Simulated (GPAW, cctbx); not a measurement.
# Reading charge transfer from structure factors

CsCdCl3, Pm-3m (no. 221), a = 5.3143 Å, b = 5.3143 Å, c = 5.3143 Å, α = 90.00°, β = 90.00°, γ = 90.00°.

```
atom  mult.    x    y    z
 Cs1      1    0    0    0
 Cd1      1  1/2  1/2  1/2
 Cl1      3    0  1/2  1/2
```

The structure was built from the perovskite structure type, with a starting volume within about 10 % of a database entry's, and then relaxed; it need not be the stable form.

Absolute values of the static structure factors of the conventional cell from DFT (PBE, GPAW) against free spherical atoms, in electrons:

| hkl | d (Å) | free atoms | crystal |
| --- | --- | --- | --- |
| 010 | 5.314 | 9.54 | 9.42 |
| 011 | 3.758 | 77.24 | 76.85 |
| 111 | 3.068 | 44.80 | 45.34 |
| 020 | 2.657 | 121.41 | 121.64 |
| 021 | 2.377 | 6.74 | 6.81 |
| 121 | 2.170 | 67.86 | 67.95 |
| 022 | 1.879 | 105.68 | 105.64 |
| 122 | 1.771 | 5.21 | 5.26 |
| 030 | 1.771 | 5.21 | 5.26 |
| 031 | 1.681 | 61.74 | 61.86 |

**Question.** Which way does charge move, and which reflections show it best?

Project each element's phase sum on the total phase. At low angle |F| should rise if density moves to atoms that scatter in phase and fall if it moves to atoms that scatter against it.

| hkl | Cs in phase | Cd in phase | Cl in phase | change (e) | (%) |
| --- | --- | --- | --- | --- | --- |
| 010 | -1.0 | +1.0 | +1.0 | -0.12 | -1.2 |
| 011 | +1.0 | +1.0 | -1.0 | -0.39 | -0.5 |
| 111 | +1.0 | -1.0 | +3.0 | +0.54 | +1.2 |
| 020 | +1.0 | +1.0 | +3.0 | +0.23 | +0.2 |
| 021 | -1.0 | +1.0 | +1.0 | +0.07 | +1.1 |
| 121 | +1.0 | +1.0 | -1.0 | +0.08 | +0.1 |
| 022 | +1.0 | +1.0 | +3.0 | -0.03 | 0.0 |
| 122 | -1.0 | +1.0 | +1.0 | +0.05 | +0.9 |

Low-angle reflections that set elements apart and change by more than 0.05 e: 010, 011, 111, 021 and 121. The real-space density gives Voronoi charges Cs +0.15, Cd +0.54, Cl -0.23 e. The signs that these charges predict hold for 010, 011 and 111 and fail for 021 and 121, so the simple rule can't give the direction here. The reflections see the density near the nuclei and the atoms' change of size and shape; Voronoi cells count what crosses the midplanes.

Run times and hardware (CsCdCl3), on shared hosts:

| program | run | level | atoms | k-mesh | cutoff | hardware | wall time |
| --- | --- | --- | --- | --- | --- | --- | --- |
| GPAW | relaxation | PBE | 5 | 3×3×3 | 570 eV | 4 MPI ranks of AMD EPYC 7B13 (Zen 3) | 14 s |
| GPAW | SCF and density | PBE | 5 | 4×4×4 | 450 eV | 4 MPI ranks of AMD EPYC 7B13 (Zen 3) | 9.5 s |
| cctbx | structure factors | – | – | – | – | 1 thread of AMD EPYC 7B13 (Zen 3) | 0.35 s |

Each time is that of one step. Some steps read the files of earlier runs, which need not all be listed here.

[Outputs are excerpts: Python notices, other lines and further rows are left out; steps that failed or that the build refused (PBEsol, TPSS) are not shown.]

[Logs are printed without paths, hosts, clocks, repeated set-up lines and the standing remarks that a program may print on its own settings, such as how far it seeks lower states.]
